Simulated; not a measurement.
# Dielectric response of Li2O (111) films, part 2 of 4

Wanted: ε of antifluorite Li2O (111) by finite fields on slabs, and the band edges against the vacuum where run.

Plane-wave DFT, PBE, built-in PAW (set soft_1); PAW set soft_1 (the session's first sound run).

So far, gap on the k-mesh (eV): step 2 (relaxing the slab, 6 atoms, units 2) 2.88; step 3 (applied field, field 0.1 V/Å) 2.75.

## 4. Atoms held, 6 atoms, units 2, field -0.1 V/Å

Contents of input.yaml:

```yaml
crystal:
  lattice:
    - [3.2668333279, -2.9e-09, 0.0]
    - [-1.6334166614, 2.8291606533, 0.0]
    - [0.0, 0.0, 22.0010373655]
  atoms:
    - { symbol: Li, position: [0.6666666667, 0.3333333333, 0.4107321357] }
    - { symbol: O, position: [0.3333333333, 0.6666666667, 0.4388475461] }
    - { symbol: Li, position: [0.0, 0.0, 0.4695128156] }
    - { symbol: Li, position: [0.3333333333, 0.6666666667, 0.5304871785] }
    - { symbol: O, position: [0.0, 0.0, 0.5611524558] }
    - { symbol: Li, position: [0.6666666667, 0.3333333333, 0.5892678684] }
kpoints:
  mp_grid: { grid: [12, 12, 1] }
hamiltonian:
  xc: pbe
  pseudopotentials: { kind: paw, paw: { folder: soft_1 } }
scf:
  occupations: { method: fixed }
  convergence: { dr2_threshold: 1.0e-10 }
efield:
  axis: 3
  dipole_correction: true
  ramp_position: 0.952
  ramp_width: 0.096
  amplitude: -0.1
output:
  write_potential: true
  write_density: true
  volumetric_format: npy
```

Started as:

```bash
$ dft run input.yaml --threads 4 --pin off --max-ram 8192MiB --backend cpu --events-out ev --progress --plain --runs-dir out
```

Numbers of over 12 decimals in the logs are rounded to 6 here.

The program printed:

```text
[...]
Crystal: 6 atoms, lattice volume = 203.342 Å³
Basis set: ecut = 420 eV, 4069 PW (Γ)
Bands: 18, of which v1, the nominal top of the filled ones, is band 12 counted from 1 (11 counted from 0)
Symmetry: 6 space group operations
k-points: 19 of 144 (time reversal used)
[...]
k-point 0: bands = [... 8 lower, -2.5098, -2.5098, -2.2778, -2.2778, 0.4709, 0.9487, 1.5474, 2.5747, ... 2 higher]
  k-point 1: bands = [... 8 lower, -2.6172, -2.5772, -2.4271, -2.3168, 0.5972, 1.0624, 1.6756, 2.6960, ... 2 higher]
  k-point 2: bands = [... 8 lower, -2.8032, -2.7486, -2.7332, -2.4268, 0.9637, 1.4000, 2.0587, 3.0586, ... 2 higher]
  k-point 18: bands = [... 8 lower, -3.8858, -3.4073, -2.9938, -2.9153, 4.8172, 5.5413, 5.7480, 6.0365, ... 2 higher]
[key lines of the parts left out:]
SCF converged after 12 iterations
Free energy (F): -1959.121371 eV
Fermi energy:    -2.277841 eV
Dipole field:    D = -0.021645 V/Å  (p = -0.024323 e·Å, saw-weighted, corrected)
```

Run time: 2.8 s. Hardware: 4 threads of Arm Neoverse V1, shared host; peak memory 0.4 GiB.

The dipole is -0.0243 e·Å, and the gap on the mesh 2.749 eV.

## 5. Response with the atoms held, 6 atoms, units 2

This step: plane-wave DFT, PBE, built-in PAW (set soft_1); response to a field along the normal, atoms held; PAW set soft_1.

The two fields give this film's response with the atoms held: the electronic part.

This step gave:

```yaml
equivalent_conductor_thickness_p_eps_0ae: 4.762 Å
distance_between_the_outer_atoms: 3.928 Å
thickness: 5.335 Å
```

Local field over the applied field, running mean. From the potentials at -0.1 and 0.1 V/Å; running mean over 2.667 Å, taken twice. Local field over applied field against z:

| z (Å) | local field over applied field |
| --- | --- |
| 4.5 | 0.995 |
| 5.0 | 0.988 |
| 5.5 | 0.973 |
| 6.0 | 0.944 |
| 6.5 | 0.890 |
| 7.0 | 0.809 |
| 7.5 | 0.704 |
| 8.0 | 0.583 |
| 8.5 | 0.467 |
| 9.0 | 0.376 |
| 9.5 | 0.316 |
| 10.0 | 0.284 |
| 10.5 | 0.276 |
| 11.0 | 0.277 |
| 11.5 | 0.276 |
| 12.0 | 0.284 |
| 12.5 | 0.315 |
| 13.0 | 0.376 |
| 13.5 | 0.467 |
| 14.0 | 0.583 |
| 14.5 | 0.704 |
| 15.0 | 0.809 |
| 15.5 | 0.890 |
| 16.0 | 0.943 |
| 16.5 | 0.973 |
| 17.0 | 0.988 |
| 17.5 | 0.995 |

The induced electron density oscillates, so the rows of the table below give means over windows of 0.5 Å about each position, cut where the curve ends. Its maxima inside the range that stand out by 2 % of the span (Å: e/Å³ per V/Å): 8.51: 0.00316, 9.68: 8.9e-4, 11.59: 0.00353, 12.61: 0.00114. Its minima: 9.39: -0.00114, 10.41: -0.00353, 12.32: -8.9e-4, 13.49: -0.00316.

Electrons, planar mean, per unit field. Table of induced electron density by z; means over each step:

| z (Å) | induced electron density (e/Å³ per V/Å) |
| --- | --- |
| 4.5 | 9.8e-6 |
| 5.0 | 2.5e-5 |
| 5.5 | 6.3e-5 |
| 6.0 | 1.5e-4 |
| 6.5 | 3.4e-4 |
| 7.0 | 7.4e-4 |
| 7.5 | 0.00145 |
| 8.0 | 0.00246 |
| 8.5 | 0.00305 |
| 9.0 | 0.00152 |
| 9.5 | -2.4e-4 |
| 10.0 | -8.1e-4 |
| 10.5 | -0.00302 |
| 11.0 | -3.6e-6 |
| 11.5 | 0.00301 |
| 12.0 | 8.1e-4 |
| 12.5 | 2.3e-4 |
| 13.0 | -0.00151 |
| 13.5 | -0.00305 |
| 14.0 | -0.00246 |
| 14.5 | -0.00145 |
| 15.0 | -7.4e-4 |
| 15.5 | -3.4e-4 |
| 16.0 | -1.5e-4 |
| 16.5 | -6.3e-5 |
| 17.0 | -2.5e-5 |
| 17.5 | -9.8e-6 |

By hand: between -0.1 and 0.1 V/Å the dipole changes by 0.04865 e·Å, a slope of 0.2432 e·Å²/V. A perfect conductor of thickness t has p = ε₀AEt, so t = 180.95 × 0.2432 / 9.242 = 4.76 Å (e/ε₀ = 180.95 V·Å, A in Å²).

The induced dipole is that of a conductor 4.76 Å thick.

## 6. Field on, atoms free, 6 atoms, field 0.05 V/Å

This step: plane-wave DFT, PBE, built-in PAW (set soft_1); PAW set soft_1.

Now the atoms may follow the field. A weak field makes forces of meV/Å to tens of meV/Å, so the force tolerance is set well below the usual one.

input.yaml, as its differences from that of step 4:

```diff
@@ -23,5 +23,8 @@
   dipole_correction: true
-  ramp_position: 0.952
-  ramp_width: 0.096
-  amplitude: -0.1
+  ramp_position: 0.97
+  ramp_width: 0.06
+  amplitude: 0.05
+relax:
+  f_tol: 0.0006
+  max_steps: 70
 output:
```

The program printed:

```text
[...]
Crystal: 6 atoms, lattice volume = 203.342 Å³
Basis set: ecut = 420 eV, 4069 PW (Γ), exchange–correlation on 48×48×300 points (8 copies of the dense FFT grid, shifted against one another)
Bands: 18, of which v1, the nominal top of the filled ones, is band 12 counted from 1 (11 counted from 0)
Symmetry: 6 space group operations
k-points: 19 of 144 (time reversal used)
[...]
SCF iter   1: F=—  HF=-1965.699594 eV  |F-HF|=—  |Δ(HF+E_count)|=         —  Δρ=7.91e-2  dr2=1.87e1  ethr=3.10e-3  p=0.018 e·Å  D=1.62e-2 V/Å  ΔV_dip=-0.36 eV  dr2_dipole=1.36e-4  V_vac-E_F(+/−)=16.23/15.59 eV  ⟨swp⟩=5.5  Hψ=1716  notcnv=0  defer=71
[...]
SCF iter  13: F=-1959.120335 eV  HF=-1959.120335 eV  |F-HF|=9.09e-12  |Δ(HF+E_count)|=  6.68e-11  Δρ=8.04e-8  dr2=6.51e-12  ethr=1.00e-12  p=0.012 e·Å  D=1.08e-2 V/Å  ΔV_dip=-0.24 eV  dr2_dipole=4.00e-16  V_vac-E_F(+/−)=4.30/3.54 eV  ⟨swp⟩=6.4  Hψ=1415  notcnv=0
SCF 1 converged in 13 iterations: F = -1959.120335 eV  dr2 = 6.51e-12
[...]
relax step   1: F+E_penalty+E_count = -1959.12033458 eV  Δ(F+E_penalty+E_count) = +0.000e0 eV  max|allowed force component| = 2.677e-2 eV/Å  Δτ_max = 0.0000 Å  (13 SCF iters, accepted)
[...]
SCF iter   6: F=-1959.120399 eV  HF=-1959.120399 eV  |F-HF|=4.55e-12  |Δ(HF+E_count)|=   3.11e-9  Δρ=2.35e-7  dr2=8.20e-11  ethr=1.00e-12  p=0.014 e·Å  D=1.25e-2 V/Å  ΔV_dip=-0.27 eV  dr2_dipole=3.25e-13  V_vac-E_F(+/−)=4.29/3.56 eV  ⟨swp⟩=5.1  Hψ=1690  notcnv=0
SCF 2 converged in 6 iterations: F = -1959.120399 eV  dr2 = 8.20e-11
relax step   2: F+E_penalty+E_count = -1959.12039893 eV  Δ(F+E_penalty+E_count) = -6.435e-5 eV  max|allowed force component| = 1.041e-2 eV/Å  Δτ_max = 0.0012 Å  (6 SCF iters, accepted)
SCF iter   1: F=—  HF=-1959.120447 eV  |F-HF|=—  |Δ(HF+E_count)|=         —  Δρ=4.17e-5  dr2=1.75e-5  ethr=5.73e-7  p=0.014 e·Å  D=1.25e-2 V/Å  ΔV_dip=-0.27 eV  dr2_dipole=5.47e-6  V_vac-E_F(+/−)=4.29/3.56 eV  ⟨swp⟩=2.6  Hψ=807  notcnv=0  defer=56
[...]
SCF iter   6: F=-1959.120410 eV  HF=-1959.120410 eV  |F-HF|=2.96e-12  |Δ(HF+E_count)|=   1.06e-9  Δρ=1.36e-7  dr2=2.68e-11  ethr=1.00e-12  p=0.015 e·Å  D=1.35e-2 V/Å  ΔV_dip=-0.30 eV  dr2_dipole=3.98e-13  V_vac-E_F(+/−)=4.28/3.57 eV  ⟨swp⟩=6.6  Hψ=1458  notcnv=0
SCF 3 converged in 6 iterations: F = -1959.120410 eV  dr2 = 2.68e-11
relax step   3: F+E_penalty+E_count = -1959.12040963 eV  Δ(F+E_penalty+E_count) = -1.070e-5 eV  max|allowed force component| = 8.531e-4 eV/Å  Δτ_max = 0.0007 Å  (6 SCF iters, accepted)
SCF iter   1: F=—  HF=-1959.120410 eV  |F-HF|=—  |Δ(HF+E_count)|=         —  Δρ=2.70e-6  dr2=2.62e-8  ethr=5.89e-9  p=0.015 e·Å  D=1.35e-2 V/Å  ΔV_dip=-0.30 eV  dr2_dipole=3.15e-9  V_vac-E_F(+/−)=4.28/3.57 eV  ⟨swp⟩=2.3  Hψ=884  notcnv=0  defer=29
[...]
SCF iter   4: F=-1959.120410 eV  HF=-1959.120410 eV  |F-HF|=2.14e-11  |Δ(HF+E_count)|=  9.28e-11  Δρ=2.63e-7  dr2=9.69e-11  ethr=1.00e-12  p=0.015 e·Å  D=1.35e-2 V/Å  ΔV_dip=-0.30 eV  dr2_dipole=4.46e-14  V_vac-E_F(+/−)=4.28/3.57 eV  ⟨swp⟩=6.5  Hψ=1410  notcnv=0
SCF 4 converged in 4 iterations: F = -1959.120410 eV  dr2 = 9.69e-11
relax step   4: F+E_penalty+E_count = -1959.12040972 eV  Δ(F+E_penalty+E_count) = -9.001e-8 eV  max|allowed force component| = 2.939e-4 eV/Å  Δτ_max = 0.0001 Å  (4 SCF iters, accepted)
NSCF: frozen V_eff on 19 k-points
the band table was solved once a step of the walk had ended and its energy, with any forces and stress, was formed, with the checks that follow a solve (2845 applications of the Hamiltonian). They found nothing against the state; the energy, forces and stress were not computed again (output.eigenvalues in the input reference)
[...]
SCF converged after 4 iterations
[...]
Free energy (F): -1959.120410 eV
[...]
Internal energy: -1959.120410 eV  (E = F + TS)
E sigma→0 (E₀):  -1959.120410 eV
Fermi energy:    -2.283673 eV
Dipole field:    D = 0.013494 V/Å  (p = 0.015164 e·Å, saw-weighted, corrected)
Work function:   not extracted (applied field tilts the vacuum); planar V_es + V_field profile in the machine report
[...]
--- Forces (eV/Å), atoms counted from 1 ---
  atom   1  Li     0.00000000     0.00000000    -0.00015607
  atom   2  O     -0.00000000     0.00000000    -0.00008097
  atom   3  Li     0.00000000    -0.00000000     0.00014763
  atom   4  Li    -0.00000000     0.00000000     0.00029245
  atom   5  O      0.00000000    -0.00000000    -0.00003176
  atom   6  Li     0.00000000    -0.00000000    -0.00018002
  max |Σ_I F_I| component: 8.73e-6 eV/Å
--- Band table (eV; the first three rows and the last of 19) ---
  k-point 0: bands = [... 8 lower, -2.5017, -2.5017, -2.2837, -2.2837, 0.5790, 0.8614, 1.7316, 2.4655, ... 2 higher]
  k-point 1: bands = [... 8 lower, -2.6088, -2.5699, -2.4337, -2.3218, 0.7104, 0.9691, 1.8621, 2.5860, ... 2 higher]
  k-point 2: bands = [... 8 lower, -2.7991, -2.7425, -2.7390, -2.4306, 1.0885, 1.2931, 2.2509, 2.9465, ... 2 higher]
  k-point 18: bands = [... 8 lower, -3.9148, -3.4076, -2.9590, -2.9479, 4.8216, 5.6287, 5.6704, 6.0771, ... 2 higher]
--- Relaxed structure (4 steps of the walk, 4 accepted, 0 SCFs on fresh bases) ---
  F+E_penalty+E_count = -1959.12040972 eV   max|allowed force component| = 2.939e-4 eV/Å
  atoms:
    - { symbol: Li, position: [0.666667, 0.333333, 0.410804] }
    - { symbol: O, position: [0.333333, 0.666667, 0.438764] }
    - { symbol: Li, position: [0, 0, 0.469526] }
    - { symbol: Li, position: [0.333333, 0.666667, 0.530505] }
    - { symbol: O, position: [0, 0, 0.561067] }
    - { symbol: Li, position: [0.666667, 0.333333, 0.589334] }
```

Elapsed: 6.2 s, on 4 threads; peak memory 0.41 GiB.

Hardly anything moved in the relaxation; the energy changed by under 0.2 meV an atom.

This step gave:

```yaml
gap_on_the_k_mesh: 2.863 eV
dipole_along_the_normal: 0.01516 e·Å
```

The relaxation took 4 steps and lowered the energy by 7.5e-5 eV; the largest force on the free atoms ends at 2.9e-4 eV/Å.

The dipole is 0.0152 e·Å, and the gap on the mesh 2.863 eV.

## 7. Field on, atoms free, 6 atoms, field -0.05 V/Å

The opposite sign, again from the field-free geometry; the difference of the two cancels what relaxes without a field.

input.yaml, as its differences from that of step 6:

```diff
@@ -25,3 +25,3 @@
   ramp_width: 0.06
-  amplitude: 0.05
+  amplitude: -0.05
 relax:
```

The program printed:

```text
[...]
Crystal: 6 atoms, lattice volume = 203.342 Å³
Basis set: ecut = 420 eV, 4069 PW (Γ), exchange–correlation on 48×48×300 points (8 copies of the dense FFT grid, shifted against one another)
Bands: 18, of which v1, the nominal top of the filled ones, is band 12 counted from 1 (11 counted from 0)
Symmetry: 6 space group operations
k-points: 19 of 144 (time reversal used)
[...]
F+E_penalty+E_count = -1959.12040972 eV   max|allowed force component| = 2.938e-4 eV/Å
  atoms:
    - { symbol: Li, position: [0.666667, 0.333333, 0.410666] }
    - { symbol: O, position: [0.333333, 0.666667, 0.438933] }
    - { symbol: Li, position: [0, 0, 0.469495] }
    - { symbol: Li, position: [0.333333, 0.666667, 0.530474] }
    - { symbol: O, position: [0, 0, 0.561236] }
    - { symbol: Li, position: [0.666667, 0.333333, 0.589196] }
[key lines of the parts left out:]
SCF converged after 4 iterations
Free energy (F): -1959.120410 eV
Fermi energy:    -2.283673 eV
Dipole field:    D = -0.013494 V/Å  (p = -0.015164 e·Å, saw-weighted, corrected)
```

Elapsed: 5.4 s, on 4 threads; peak memory 0.41 GiB.

No atom moved by 0.005 Å in the relaxation.

The relaxation took 4 steps and lowered the energy by 7.5e-5 eV; the largest force on the free atoms ends at 2.9e-4 eV/Å.

The dipole is -0.0152 e·Å, and the gap on the mesh 2.863 eV.

## 8. Response with the atoms relaxed, 6 atoms, units 2

This step: plane-wave DFT, PBE, built-in PAW (set soft_1); response to a field along the normal, atoms relaxed; PAW set soft_1.

The two relaxed runs give the static response.

Numbers from this step:

| Quantity | Value |
| --- | --- |
| equivalent conductor thickness p/(ε₀AE) | 5.938 Å |

Local field over the applied field, running mean. From the potentials at -0.05 and 0.05 V/Å; running mean over 2.667 Å, taken twice. Local field over applied field against z:

| z (Å) | local field over applied field |
| --- | --- |
| 4.5 | 0.996 |
| 5.0 | 0.990 |
| 5.5 | 0.979 |
| 6.0 | 0.956 |
| 6.5 | 0.882 |
| 7.0 | 0.750 |
| 7.5 | 0.631 |
| 8.0 | 0.482 |
| 8.5 | 0.313 |
| 9.0 | 0.180 |
| 9.5 | 0.145 |
| 10.0 | 0.121 |
| 10.5 | 0.0953 |
| 11.0 | 0.0903 |
| 11.5 | 0.0953 |
| 12.0 | 0.121 |
| 12.5 | 0.145 |
| 13.0 | 0.180 |
| 13.5 | 0.313 |
| 14.0 | 0.482 |
| 14.5 | 0.630 |
| 15.0 | 0.750 |
| 15.5 | 0.882 |
| 16.0 | 0.956 |
| 16.5 | 0.978 |
| 17.0 | 0.990 |
| 17.5 | 0.996 |

The induced dipole is that of a conductor 5.94 Å thick.

## 9. Relaxation, 9 atoms, units 3

This step: plane-wave DFT, PBE, built-in PAW (set soft_1); PAW set soft_1.

System of this step: Li2O (111), 3 units. The cell holds 9 atoms: 6 Li and 3 O. Its edges and angles: a = 3.267 Å, b = 3.267 Å, c = 24.668 Å, α = 90.0°, β = 90.0°, γ = 120.0°. It derives from Li2O (antifluorite Li2O). Vacuum lies along c.

The next thickness, treated alike, so that differences show the interior and the faces cancel.

Contents of input.yaml:

```yaml
crystal:
  lattice:
    - [3.26683333, 0.0, 0.0]
    - [-1.63341666, 2.82916065, 0.0]
    - [0.0, 0.0, 24.6683956091]
  atoms:
    - { symbol: Li, position: [0.66666667, 0.33333333, 0.3648392925] }
    - { symbol: O, position: [0.33333333, 0.66666667, 0.391871434] }
    - { symbol: Li, position: [0.0, 0.0, 0.4189035755] }
    - { symbol: Li, position: [0.33333333, 0.66666667, 0.4729678585] }
    - { symbol: O, position: [0.0, 0.0, 0.5] }
    - { symbol: Li, position: [0.66666667, 0.33333333, 0.5270321415] }
    - { symbol: Li, position: [0.0, 0.0, 0.5810964245] }
    - { symbol: O, position: [0.66666667, 0.33333333, 0.608128566] }
    - { symbol: Li, position: [0.33333333, 0.66666667, 0.6351607075] }
kpoints:
  mp_grid: { grid: [12, 12, 1] }
hamiltonian:
  xc: pbe
  pseudopotentials: { kind: paw, paw: { folder: soft_1 } }
scf:
  occupations: { method: fixed }
  convergence: { dr2_threshold: 1.0e-09 }
efield:
  axis: 3
  dipole_correction: true
  ramp_position: 0.97
  ramp_width: 0.06
relax:
  f_tol: 0.003
  max_steps: 100
output:
  eigenvalues: true
  write_potential: true
  write_density: true
  volumetric_format: npy
  elf: true
```

The program printed:

```text
[...]
Crystal: 9 atoms, lattice volume = 227.995 Å³
Basis set: ecut = 420 eV, 4547 PW (Γ), exchange–correlation on 48×48×360 points (8 copies of the dense FFT grid, shifted against one another)
Bands: 27, of which v1, the nominal top of the filled ones, is band 18 counted from 1 (17 counted from 0)
Symmetry: 6 space group operations
[...]
- { symbol: Li, position: [-1.4698555806985277e-19, 0, 0.418676] }
    - { symbol: Li, position: [0.333333, 0.666667, 0.472961] }
    - { symbol: O, position: [0, 0, 0.500000] }
    - { symbol: Li, position: [0.666667, 0.333333, 0.527039] }
    - { symbol: Li, position: [1.4698573662058383e-19, 0, 0.581324] }
    - { symbol: O, position: [0.666667, 0.333333, 0.608679] }
    - { symbol: Li, position: [0.333333, 0.666667, 0.633781] }
[key lines of the parts left out:]
SCF converged after 7 iterations
Free energy (F): -2938.988098 eV
Fermi energy:    -1.726126 eV
Dipole field:    D = 0.000000 V/Å  (p = 0.000000 e·Å, saw-weighted, corrected)
Work function:   Φ+ = 3.9418 eV   Φ− = 3.9418 eV
```

Elapsed: 17 s, on 4 threads; peak memory 0.55 GiB.

Relaxation path:

| step | energy less that of the first step (eV) | largest force component (eV/Å) |
| --- | --- | --- |
| 1 | 0.0000 | 0.2434 |
| 2 | -0.0092 | 0.0772 |
| 3 | -0.0105 | 0.0157 |
| 4 | -0.0106 | 0.0052 |
| 5 | -0.0106 | 0.0003 |

The run keeps the 6 symmetry operations that it works with, so distortions that break them were not tested.

The atoms that moved most (Å):

| atom | dx | dy | dz | length |
| --- | --- | --- | --- | --- |
| Li9 | 0.000 | 0.000 | -0.034 | 0.034 |
| Li1 | 0.000 | 0.000 | 0.034 | 0.034 |
| O2 | 0.000 | 0.000 | -0.014 | 0.014 |
| O8 | 0.000 | 0.000 | 0.014 | 0.014 |
| Li7 | 0.000 | 0.000 | 0.006 | 0.006 |
| Li3 | 0.000 | 0.000 | -0.006 | 0.006 |

The relaxation took 5 steps and lowered the energy by 0.011 eV; the largest force on the free atoms ends at 2.7e-4 eV/Å.

The gap is 2.97 eV, with the valence edge 3.94 eV and the conduction edge 0.97 eV under the upper vacuum level.

## 10. Atoms held, 9 atoms, units 3, field 0.1 V/Å

Contents of input.yaml:

```yaml
crystal:
  lattice:
    - [3.2668333279, -2.9e-09, 0.0]
    - [-1.6334166614, 2.8291606533, 0.0]
    - [0.0, 0.0, 24.6683956091]
  atoms:
    - { symbol: Li, position: [0.6666666667, 0.3333333333, 0.3662192438] }
    - { symbol: O, position: [0.3333333333, 0.6666666667, 0.3913213533] }
    - { symbol: Li, position: [0.0, 0.0, 0.4186758182] }
    - { symbol: Li, position: [0.3333333333, 0.6666666667, 0.4729608108] }
    - { symbol: O, position: [0.0, 0.0, 0.5000000011] }
    - { symbol: Li, position: [0.6666666667, 0.3333333333, 0.5270391914] }
    - { symbol: Li, position: [0.0, 0.0, 0.5813241821] }
    - { symbol: O, position: [0.6666666667, 0.3333333333, 0.6086786454] }
    - { symbol: Li, position: [0.3333333333, 0.6666666667, 0.6337807539] }
kpoints:
  mp_grid: { grid: [12, 12, 1] }
hamiltonian:
  xc: pbe
  pseudopotentials: { kind: paw, paw: { folder: soft_1 } }
scf:
  occupations: { method: fixed }
  convergence: { dr2_threshold: 1.0e-10 }
efield:
  axis: 3
  dipole_correction: true
  ramp_position: 0.9573
  ramp_width: 0.0855
  amplitude: 0.1
output:
  write_potential: true
  write_density: true
  volumetric_format: npy
```

The program printed:

```text
[...]
Crystal: 9 atoms, lattice volume = 227.995 Å³
Basis set: ecut = 420 eV, 4547 PW (Γ)
Bands: 27, of which v1, the nominal top of the filled ones, is band 18 counted from 1 (17 counted from 0)
Symmetry: 6 space group operations
k-points: 19 of 144 (time reversal used)
[...]
k-point 0: bands = [... 14 lower, -1.8632, -1.8632, -1.6912, -1.6912, 1.0125, 1.5267, 2.0641, 3.0974, ... 5 higher]
  k-point 1: bands = [... 14 lower, -1.9700, -1.9118, -1.8335, -1.7293, 1.1331, 1.6449, 2.1929, 3.2226, ... 5 higher]
  k-point 2: bands = [... 14 lower, -2.2335, -2.0461, -2.0299, -1.8337, 1.4881, 1.9925, 2.5762, 3.5954, ... 5 higher]
  k-point 18: bands = [... 14 lower, -2.8983, -2.7250, -2.4652, -2.3049, 5.4533, 5.5763, 6.0540, 6.3808, ... 5 higher]
[key lines of the parts left out:]
SCF converged after 13 iterations
Free energy (F): -2938.989825 eV
Fermi energy:    -1.691200 eV
Dipole field:    D = 0.026440 V/Å  (p = 0.033314 e·Å, saw-weighted, corrected)
```

It took 4.6 s on 4 threads; peak memory 0.5 GiB.

The dipole is 0.0333 e·Å, and the gap on the mesh 2.704 eV.

## 11. Single point, 9 atoms, units 3, field -0.1 V/Å

input.yaml, as its differences from that of step 10:

```diff
@@ -28,3 +28,3 @@
   ramp_width: 0.0855
-  amplitude: 0.1
+  amplitude: -0.1
 output:
```

The program printed:

```text
[...]
Crystal: 9 atoms, lattice volume = 227.995 Å³
Basis set: ecut = 420 eV, 4547 PW (Γ)
Bands: 27, of which v1, the nominal top of the filled ones, is band 18 counted from 1 (17 counted from 0)
Symmetry: 6 space group operations
k-points: 19 of 144 (time reversal used)
[...]
k-point 0: bands = [... 14 lower, -1.8630, -1.8630, -1.6910, -1.6910, 1.0127, 1.5269, 2.0639, 3.0972, ... 5 higher]
  k-point 1: bands = [... 14 lower, -1.9698, -1.9117, -1.8333, -1.7292, 1.1333, 1.6451, 2.1926, 3.2224, ... 5 higher]
  k-point 2: bands = [... 14 lower, -2.2333, -2.0459, -2.0297, -1.8335, 1.4882, 1.9927, 2.5760, 3.5952, ... 5 higher]
  k-point 18: bands = [... 14 lower, -2.8981, -2.7248, -2.4650, -2.3047, 5.4535, 5.5765, 6.0542, 6.3810, ... 5 higher]
[key lines of the parts left out:]
SCF converged after 13 iterations
Free energy (F): -2938.989825 eV
Fermi energy:    -1.691018 eV
Dipole field:    D = -0.026440 V/Å  (p = -0.033314 e·Å, saw-weighted, corrected)
```

It took 5.1 s on 4 threads; peak memory 0.5 GiB; 18 s of CPU time.

The dipole is -0.0333 e·Å, and the gap on the mesh 2.704 eV.

(Continued in part 3 of 4.)

[Logs are printed without paths, hosts, clocks, repeated set-up lines and the standing remarks that a program may print on its own settings, such as how far it seeks lower states.]

[Hosts, paths, dates, database ids (printed as entryN), source tags and the programs' standing remarks are cut or masked in the printed files.]

[Maps of the electrostatic potential energy from the program leave out the sawtooth potential of an applied field or a dipole correction, so their vacuum need not be flat; planar profiles and work functions include it.]
